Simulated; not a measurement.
**What other settings do to the phonons of Sn2Os (built on the sites of a database entry of FeSi2)**

Aim: a phonon run on Sn2Os (built on the sites of a database entry of FeSi2) at the usual settings, then tests of other inputs against it.

Main program and level: unnamed code; DFT PBEsol, scalar-relativistic, plane waves, PAW.

The structure was built from a prototype and need not be the compound's stable phase.

### Step 1. The structure

The structure is tetragonal, space group P4/mmm (No. 123). The conventional cell has a = 3.173 Å, b = 3.173 Å, c = 6.142 Å, α = 90.00°, β = 90.00°, γ = 90.00°. Nearest to Os lie 8 Sn at 2.78 Å. Nearest to Sn lie 4 Os at 2.78 Å and 1 Sn at 2.86 Å. Farther neighbours are not listed.

### Step 2. Modes at Γ

The cell comes from relaxations at this level that are not shown. The zone centre comes first: it holds the modes that light can see, as far as symmetry allows. No field response is asked, since the mesh shows no gap.

Contents of input.yaml:

```yaml
crystal:
  lattice:
    - [3.1727012468, 0.0, 0.0]
    - [0.0, 3.1727012468, 0.0]
    - [0.0, 0.0, 6.1424740199]
  atoms:
    - { symbol: Os, position: [0.0, 0.0, 0.0] }
    - { symbol: Sn, position: [0.5, 0.5, 0.2674884508] }
    - { symbol: Sn, position: [0.5, 0.5, 0.7325115492] }
kpoints:
  mp_grid: { grid: [16, 16, 8] }
hamiltonian:
  xc: pbesol
scf:
  occupations: { method: methfessel_paxton, width: 0.2 }
output:
  eigenvalues: true
phonons:
  method: dfpt
```

Run with:

```console
dft run input.yaml --threads 8 --pin off --max-ram 14336MiB --backend cpu --events-out ev --progress --plain --runs-dir out
```

Numbers of over 12 decimals in the logs are rounded to 6 here.

The program printed:

```text
zone centre: on kpoints.mp_grid the ground state, and the responses unless they are solved on pairs of k-points, stand on 405 of the mesh's 2048 k-points, reduced under 4 symmetry operations, with k and −k counted as one. Each operation leaves every solved displacement unchanged or reverses it
Engine: dft, x86_64-unknown-linux-gnu
Pseudopotentials: kind: paw
Pseudopotential: Os, paw, valence charge 16, recommended cutoff 420 eV (normal), Os.paw
Pseudopotential: Sn, paw, valence charge 14, recommended cutoff 420 eV (normal), Sn.paw
Functional definition: PBEsol
  exchange = pbesol_x
  correlation = pbesol_c
Crystal: 3 atoms, lattice volume = 61.830 Å³
Basis set: ecut = 420 eV, 1221 PW (Γ), exchange–correlation on 48×48×90 points (8 copies of the dense FFT grid, shifted against one another)
Bands: 27, of which v1, the nominal top of the filled ones, is band 22 counted from 1 (21 counted from 0)
Symmetry: 16 space group operations
k-points: 405 of 2048 (irreducible under 4 space group operations, time reversal used)
Non-local potential: Os, projectors of the file, l = 0: 3, l = 1: 2, l = 2: 2, l = 3: 1
Non-local potential: Sn, projectors of the file, l = 0: 2, l = 1: 2, l = 2: 2, l = 3: 2
PAW form: soft (Blöchl's): semilocal exchange-correlation on the pseudo side does not see the compensation charge
PAW frozen core: Os, regenerated for the run's functional, and the local potential with it (the file was generated under x = pbe(κ = 0.804, μ = 0.219515), c = pbe(β = 0.066725))
PAW frozen core: Sn, regenerated for the run's functional, and the local potential with it (the file was generated under x = pbe(κ = 0.804, μ = 0.219515), c = pbe(β = 0.066725))
PAW one-centre angular grid: Os, 590 points (default); XC on 64 Gauss nodes
PAW one-centre angular grid: Sn, 590 points (default); XC on 64 Gauss nodes
Initial density: superposition of atomic densities (neutral atoms: chi_scale 0, normalization atom), corrected by the library's trained network
Initial wavefunctions: pseudopotential atomic-orbital guess
Functional: x = pbesol(κ = 0.804, μ = 0.123457), c = pbesol(β = 0.046)
SCF iter   1: F=—  HF=-23149.985405 eV  |F-HF|=—  |Δ(HF+E_count)|=         —  Δρ=5.79e-3  dr2=2.01e-2  ethr=1.77e-3  ⟨swp⟩=5.5  Hψ=45808  notcnv=0
preconditioner: auto → LDOS  [metal: Δε(μ)=0.027 eV  Ē_g=17.072 eV  σ=0.200 eV  W_gap=0.11  n_scr=16 (ndim 8)  ℏωp=28.3 eV  f_vac=0.011  D(μ)=0.78/eV (n_scr^D=2)  β→1.0]
SCF iter   2: F=—  HF=-23149.982885 eV  |F-HF|=—  |Δ(HF+E_count)|=   2.52e-3  S|Δr|=    0.00e0  Δρ=1.96e-3  dr2=3.62e-3  ethr=4.56e-5  ⟨swp⟩=2.1  Hψ=20804  notcnv=0
preconditioner: auto → Kerker (q_TF=auto, 2.578 Å⁻¹)  [metal: Δε(μ)=0.012 eV  Ē_g=17.110 eV  σ=0.200 eV  W_gap=0.05  n_scr=16 (ndim 8)  ℏωp=28.3 eV  f_vac=0.007  D(μ)=0.90/eV (n_scr^D=2)  β→0.5]
SCF iter   3: F=—  HF=-23149.981825 eV  |F-HF|=—  |Δ(HF+E_count)|=   1.06e-3  S|Δr|=    0.00e0  Δρ=6.45e-4  dr2=1.55e-4  ethr=8.22e-6  ⟨swp⟩=2.0  Hψ=18122  notcnv=0
SCF iter   4: F=—  HF=-23149.981822 eV  |F-HF|=—  |Δ(HF+E_count)|=   3.60e-6  S|Δr|=    0.00e0  Δρ=1.14e-4  dr2=8.53e-6  ethr=3.52e-7  ⟨swp⟩=1.5  Hψ=11264  notcnv=0
SCF iter   5: F=—  HF=-23149.981824 eV  |F-HF|=—  |Δ(HF+E_count)|=   2.75e-6  S|Δr|=    0.00e0  Δρ=3.54e-5  dr2=1.31e-6  ethr=1.94e-8  ⟨swp⟩=2.0  Hψ=13907  notcnv=0
SCF iter   6: F=—  HF=-23149.981826 eV  |F-HF|=—  |Δ(HF+E_count)|=   2.02e-6  S|Δr|=    0.00e0  Δρ=1.24e-5  dr2=1.24e-7  ethr=2.98e-9  ⟨swp⟩=3.0  Hψ=18740  notcnv=0
SCF iter   7: F=—  HF=-23149.981827 eV  |F-HF|=—  |Δ(HF+E_count)|=   2.64e-8  S|Δr|=    0.00e0  Δρ=3.29e-6  dr2=1.38e-8  ethr=2.82e-10  ⟨swp⟩=2.5  Hψ=16628  notcnv=0
SCF iter   8: F=—  HF=-23149.981827 eV  |F-HF|=—  |Δ(HF+E_count)|=  6.95e-10  S|Δr|=    0.00e0  Δρ=8.17e-7  dr2=1.48e-9  ethr=3.15e-11  ⟨swp⟩=2.1  Hψ=12792  notcnv=0
SCF iter   9: F=—  HF=-23149.981827 eV  |F-HF|=—  |Δ(HF+E_count)|=  2.69e-10  S|Δr|=    0.00e0  Δρ=1.67e-7  dr2=5.10e-11  ethr=3.36e-12  ⟨swp⟩=2.1  Hψ=12920  notcnv=0
SCF iter  10: F=-23149.981827 eV  HF=-23149.981827 eV  |F-HF|=3.64e-12  |Δ(HF+E_count)|=  1.09e-11  S|Δr|=    0.00e0  Δρ=5.56e-8  dr2=3.95e-12  ethr=1.00e-12  ⟨swp⟩=6.7  Hψ=48984  notcnv=0
SCF 1 converged in 10 iterations: F = -23149.981827 eV  dr2 = 3.95e-12
  greatest PAW one-centre occupation: 1.000 electrons in one spin orbital (limit 2), on the Os atom at site 0 (counted from 0), in its partial waves of l = 0
DFPT response loops at Γ: preconditioner auto → Kerker (q_TF=auto, 2.578 Å⁻¹) (partly filled bands, converged f_vac=0.006); β = 1.00, the filter's whole step (`scf.mixing.beta` (0.50) is not read by the response loops under this deck's `scf.mixing.preconditioner`; to damp them name `kerker` or `kerker_dos`, under which they read `scf.mixing.beta`, and type it under 1.00, their step now; both keys bind the ground state too); Broyden in place of MSR1
SCF converged after 10 iterations
Stability not checked: this state was not tested for a lower state beside it, because cold or Methfessel-Paxton smearing, or corrected tetrahedra, fill the levels in a way that the test cannot read (fill_not_monotonic; see scf.lower_state_search)
Free energy (F): -23149.981827 eV
Harris-Foulkes:  -23149.981827 eV  (|F-HF|=3.64e-12)
Internal energy: -23149.985735 eV  (E = F + TS)
E sigma→0 (E₀):  -23149.982804 eV
Entropy (-TS):   0.003908 eV (1.303 meV/atom)
Fermi energy:    15.774528 eV
--- Per-component energies (eV) ---
  E_band       = -258.642149
  E_kinetic    = 945.161546
  E_local      = -3050.589665  (includes V_loc(G=0)·N_el)
  E_nonlocal   = -58.761961
  E_hartree    = 1657.544237
  E_xc         = -1024.444669
  E_vxc        = -479.005288  (∫ρ·V_xc dr)
  E_paw        = -17015.875893  (= ΣΔE_a)
  E_vpaw       = -930.535234  (= ΣTr[D̂ρ^β])
  E_aug_tail   = -0.000067  (compensation charges beyond the density's cutoff)
  E_ewald      = -4603.836874
  E_core_change = 0.817613  (= ΣΔE_core)
  E_smearing   = 0.003908  (= −TS)
  E_closure    = 0.000000  (closes the sum)
  Σ components = -23149.981827   (vs F -23149.981827, Δ=0.00e0)
--- Band table (eV; the first three rows and the last of 405) ---
  k-point 0: bands = [... 18 lower, 13.8347, 13.8347, 14.0305, 15.0253, 18.8362, 18.8362, 19.9404, 23.8907, ... 1 higher]
  k-point 1: bands = [... 18 lower, 13.8229, 13.8229, 14.0141, 15.0253, 18.9420, 18.9420, 19.4510, 23.6333, ... 1 higher]
  k-point 2: bands = [... 18 lower, 13.7951, 13.7951, 13.9541, 15.0255, 18.4470, 19.2367, 19.2367, 22.8475, ... 1 higher]
  k-point 404: bands = [... 18 lower, 13.0318, 13.0318, 13.7834, 16.3028, 16.8871, 16.8871, 16.9036, 17.9062, ... 1 higher]
--- Phonons (Γ-DFPT): 4 representative perturbations + reference, on 405 of 2048 k-points (Σ response iterations 12) ---
  k mesh reduced under 4 symmetry operations, with k and −k counted as one. Each operation leaves every solved displacement unchanged or reverses it
  ASR residual: 4.318e-5 → 0.000e0 eV/Å²; symmetrization residual: 3.154e-5 eV/Å²
  ASR residual per site (eV/Å²): 2.14e-5 4.32e-5 4.32e-5
  Γ frequencies (cm⁻¹): 0.00 0.00 0.00 87.59 87.59 115.35 115.35 156.04 220.85
  non-analytic LO–TO correction: not included (Born effective charges unavailable; polar crystals: no LO–TO splitting at Γ)
```

Run time: 33 s. Hardware: 8 threads of Intel Xeon Platinum 8488C (Sapphire Rapids), shared host; peak memory 2.4 GiB.

In the SCF lines HF is the Harris–Foulkes energy and dr2 the Hartree energy of the density residual, in eV; the loop may stop once dr2 is under the threshold and the program's other checks hold. Hψ counts applications of the Hamiltonian.

Numbers from this step:

```
volume per atom                                         : 20.61 Å³
gap on the k-mesh                                       : 0 eV
sum-rule residual before enforcement                    : 4.32e-5 eV/Å²
point group                                             : 4/mmm
highest optical mode at the zone centre (no LO-TO term) : 220.8 cm⁻¹
lowest optical zone-centre mode                         : 87.59 cm⁻¹
```

Patterns of degenerate modes are one choice out of their space. The modes at Γ (shares of kinetic energy by element, %):

```csv
mode,frequency (cm⁻¹),symmetry,Os %,Sn %
1,0.0,acoustic,44,56
2,0.0,acoustic,44,56
3,0.0,acoustic,44,56
4,87.6,Eg,0,100
5,87.6,Eg,0,100
6,115.3,Eu,56,44
7,115.3,Eu,56,44
8,156.0,A2u,56,44
9,220.8,A1g,0,100
```

Displacements in mode 4 (87.6 cm⁻¹), the largest set to 1:
```
Os1  0.00  0.00  0.00
Sn2 -0.14 -1.00  0.00
Sn3  0.14  1.00  0.00
```

Displacements in mode 7 (115.3 cm⁻¹), the largest set to 1:
```
Os1  0.00  1.00  0.00
Sn2  0.00 -0.80  0.00
Sn3  0.00 -0.80  0.00
```

Before it was imposed, the acoustic sum rule was missed by 4.3e-5 eV/Å². Small misses are needed for a sound result but don't prove that mesh and cutoff are converged. The lowest optical mode is real, 87.6 cm⁻¹.

### Step 3. Phonons on a q mesh

Stability and thermal properties need the whole zone. Linear response on a 4×4×2 q mesh gives force constants as far as a supercell of that size would.

input.yaml, as its differences from that of step 2:

```diff
@@ -19 +19,9 @@
   method: dfpt
+  qmesh: [4, 4, 2]
+  temperatures: { t_max: 1000, t_step: 50 }
+  qpath:
+    path:
+      - [[0.0, 0.0, 0.0], [0.0, 0.5, 0.0], [0.5, 0.5, 0.0], [0.0, 0.0, 0.0], [0.0, 0.0, 0.5], [0.0, 0.5, 0.5], [0.5, 0.5, 0.5], [0.0, 0.0, 0.5]]
+      - [[0.0, 0.5, 0.0], [0.0, 0.5, 0.5]]
+      - [[0.5, 0.5, 0.0], [0.5, 0.5, 0.5]]
+    npoints: 10
```

The program printed:

```text
Warning: phonons: the dynamical matrix that this run interpolates holds no multipole term above the dipole-dipole one, and a site of this crystal is no centre of inversion, so its interpolated transverse optical and acoustic branches and sound speeds can stay off near Gamma, and the density of states and the thermodynamics with them. What a run solves at a wave vector of phonons.qpoints, Gamma apart, where the deck admits one, is free of this, and under fd what a larger phonons.supercell samples
[...]
Crystal: 3 atoms, lattice volume = 61.830 Å³
Basis set: ecut = 420 eV, 1221 PW (Γ), exchange–correlation on 48×48×90 points (8 copies of the dense FFT grid, shifted against one another)
Bands: 27, of which v1, the nominal top of the filled ones, is band 22 counted from 1 (21 counted from 0)
Symmetry: 16 space group operations
k-points: 225 of 2048
[...]
SCF iter   1: F=—  HF=-23149.985410 eV  |F-HF|=—  |Δ(HF+E_count)|=         —  Δρ=5.79e-3  dr2=2.01e-2  ethr=1.77e-3  ⟨swp⟩=5.4  Hψ=25367  notcnv=0
[...]
SCF iter  10: F=-23149.981827 eV  HF=-23149.981827 eV  |F-HF|=3.64e-12  |Δ(HF+E_count)|=  1.09e-11  S|Δr|=    0.00e0  Δρ=4.80e-8  dr2=2.75e-12  ethr=1.00e-12  ⟨swp⟩=6.8  Hψ=27124  notcnv=0
SCF 1 converged in 10 iterations: F = -23149.981827 eV  dr2 = 2.75e-12
[...]
iter 1 solved again at ethr=8.48e-9 eV; its pass at ethr=3.10e-3 eV (dr2=3.73e-6 eV) is discarded
SCF iter   1: F=—  HF=-23149.981826 eV  |F-HF|=—  |Δ(HF+E_count)|=         —  Δρ=1.17e-7  dr2=1.07e-11  ethr=8.48e-9  ⟨swp⟩=4.0  Hψ=45040  notcnv=0
eigensolver tolerance schedule: the retry pair's looser diagonalisation over-reported the residual by 349157.48 of it (diagonalisation noise at 21.17 of the residual, at the tolerance the schedule requests for it); recorded, not acted on — ethr = c·dr2/N_el stays at c = 1.0e-1
[...]
SCF iter   2: F=-23149.981827 eV  HF=-23149.981827 eV  |F-HF|=0.00e0  |Δ(HF+E_count)|=   9.38e-8  S|Δr|=    0.00e0  Δρ=8.29e-8  dr2=4.98e-12  ethr=1.00e-12  ⟨swp⟩=3.8  Hψ=28374  notcnv=0
SCF 2 converged in 2 iterations: F = -23149.981827 eV  dr2 = 4.98e-12
phonons: the bands overlap, so this run is a metal and interpolates without the dipole-dipole term. If the crystal is really an insulator or semiconductor, its LO-TO splitting is missing
NSCF: frozen V_eff on 225 k-points
[...]
DFPT response loops at q = (0, 0, 0) (fractional): preconditioner auto → Kerker (q_TF=auto, 2.578 Å⁻¹) (partly filled bands, converged f_vac=0.006); β = 1.00, the filter's whole step (`scf.mixing.beta` (0.50) is not read by the response loops under this deck's `scf.mixing.preconditioner`; to damp them name `kerker` or `kerker_dos`, under which they read `scf.mixing.beta`, and type it under 1.00, their step now; both keys bind the ground state too); Broyden in place of MSR1
[...]
SCF converged after 10 iterations
[...]
Free energy (F): -23149.981827 eV
[...]
Internal energy: -23149.985735 eV  (E = F + TS)
E sigma→0 (E₀):  -23149.982804 eV
Entropy (-TS):   0.003908 eV (1.303 meV/atom)
Fermi energy:    15.774528 eV
[...]
--- Band table (eV; the first three rows and the last of 225) ---
  k-point 0: bands = [... 18 lower, 13.8347, 13.8347, 14.0305, 15.0253, 18.8362, 18.8362, 19.9404, 23.8907, ... 1 higher]
  k-point 1: bands = [... 18 lower, 13.8229, 13.8229, 14.0141, 15.0253, 18.9420, 18.9420, 19.4510, 23.6333, ... 1 higher]
  k-point 2: bands = [... 18 lower, 13.7951, 13.7951, 13.9541, 15.0255, 18.4470, 19.2367, 19.2367, 22.8475, ... 1 higher]
  k-point 224: bands = [... 18 lower, 13.0318, 13.0318, 13.7834, 16.3028, 16.8871, 16.8871, 16.9036, 17.9062, ... 1 higher]
--- Phonons (Γ-DFPT): 4 representative perturbations + reference (Σ response iterations 12) ---
  ASR residual: 4.185e-5 → 0.000e0 eV/Å²; symmetrization residual: 3.173e-5 eV/Å²
  ASR residual per site (eV/Å²): 1.61e-5 4.18e-5 4.18e-5
  Γ frequencies (cm⁻¹): 0.00 0.00 0.00 87.59 87.59 115.35 115.35 156.04 220.85
--- Phonons (arbitrary-q DFPT): 12 irreducible q on the 4×4×2 mesh ---
  q = [0.0000, 0.0000, 0.0000] (star 1, of the zone-centre solve; hermiticity 4.88e-6, symmetrization 3.31e-12): -0.00 0.00 0.00 87.59 87.59 115.35 115.35 156.04 220.85
  q = [0.0000, 0.0000, -0.5000] (star 1, 4 solved perturbations in 1260 linear systems a pass and spin channel, the states on 405 of 2048 k-point pairs; hermiticity 3.50e-6, symmetrization 1.55e-12): 23.14 23.14 76.89 90.43 90.43 118.21 118.21 168.53 201.84
  q = [0.0000, 0.2500, 0.0000] (star 4, 6 solved perturbations on 720 of 2048 k-point pairs; hermiticity 3.35e-6, symmetrization 2.14e-13): 46.76 52.33 80.82 91.11 113.10 126.42 144.32 160.50 215.25
[...]
sum rule: each row above includes the acoustic sum rule's correction from the zone centre's row sums; it moved no ω² by more than (0.31 cm⁻¹)²
  mesh force constants: q→R imaginary residual 4.51e-18; ASR residual 4.185e-5 → 0.000e0 eV/Å²; symmetrization residual 1.776e-15 eV/Å²
  interpolated dispersion: 93 rows × 9 modes
  density of states and harmonic sums: on the 20×20×10 q-mesh, interpolated from the force constants of a 4×4×2 supercell (no non-analytic term)
  largest difference from the sums on the solved wave vectors: F 2.36e-2 eV, S 3.16e-5 and C_V 8.01e-6 eV/K
  zero-point energy: 0.069850 eV/cell   skipped modes (ω ≤ 0): 3   left out of the sums: 8.33e-5 of the cell's modes: C_V's classical limit lies that fraction below 3 k_B per atom; for a crystal, a wire or a layer, F and S can be off by more, and a phonons.interpolated_qmesh denser along its periods is the remedy for the sampling
```

Elapsed: 8.8 min, on 8 threads; peak memory 5.2 GiB; 63 min of CPU time.

This step gave:

```
sum-rule residual before enforcement                    : 4.18e-5 eV/Å²
lowest frequency on the path                            : 0 cm⁻¹
highest frequency on the path or at a solved wavevector : 220.9 cm⁻¹
mean frequency                                          : 125.2 cm⁻¹
Debye temperature (second moment)                       : 247 K
logarithmic mean frequency                              : 115.9 cm⁻¹
lowest mode on the q mesh (acoustic modes at Γ apart)   : 23.14 cm⁻¹
zero-point energy per atom                              : 23.28 meV
heat capacity at 300 K                                  : 24.12 J/(mol atoms K)
vibrational entropy at 300 K                            : 40.01 J/(mol atoms K)
```

Frequencies (cm⁻¹) solved at each irreducible wavevector; negative means imaginary. Frequencies by wavevector, by row:

```csv
q in reciprocal lattice units,star,mode 1,mode 2,mode 3,mode 4,mode 5,mode 6,mode 7,mode 8,mode 9
0 0 0,1,0,0,0,87.6,87.6,115.3,115.3,156,220.8
0 0 -0.5,1,23.1,23.1,76.9,90.4,90.4,118.2,118.2,168.5,201.8
0 0.25 0,4,46.8,52.3,80.8,91.1,113.1,126.4,144.3,160.5,215.2
0 0.25 -0.5,4,52.4,68.3,80.5,82.5,112.3,141.4,154.1,164.6,194.4
0 -0.5 0,2,72.6,73.8,90.6,91.1,111.7,113.8,168,187.5,217.7
0 -0.5 -0.5,2,73.9,74.2,88.3,88.4,99.6,168,174.3,182.6,188.5
0.25 0.25 0,4,59.2,85,111.5,113.6,125.4,139.8,144.3,149.4,210.5
0.25 0.25 -0.5,4,59.5,78.1,101.4,128.4,134.4,145.7,149,159.5,188.6
0.25 -0.5 0,4,71.9,101.8,104.3,121.4,122.4,150.8,158.1,172.9,212.3
0.25 -0.5 -0.5,4,62.8,95.2,118.5,121.7,128.5,163.2,168.2,173.6,185.4
-0.5 -0.5 0,1,81.5,103.3,117.9,117.9,146.4,146.4,177.6,177.6,207
-0.5 -0.5 -0.5,1,55.4,115.5,115.5,141.3,152.9,152.9,174.7,174.7,185.8
```

Symmetry leaves 12 wavevectors to solve. The lowest mode among them, the acoustic zeros apart, lies at q = (0, 0, -0.5) and is real, 23.1 cm⁻¹.

(Continued in part 2 of 2.)

[Logs are printed without paths, hosts, clocks, repeated set-up lines and the standing remarks that a program may print on its own settings, such as how far it seeks lower states.]

[Hosts, paths, dates, database ids (printed as entryN), source tags and the programs' standing remarks are cut or masked in the printed files.]
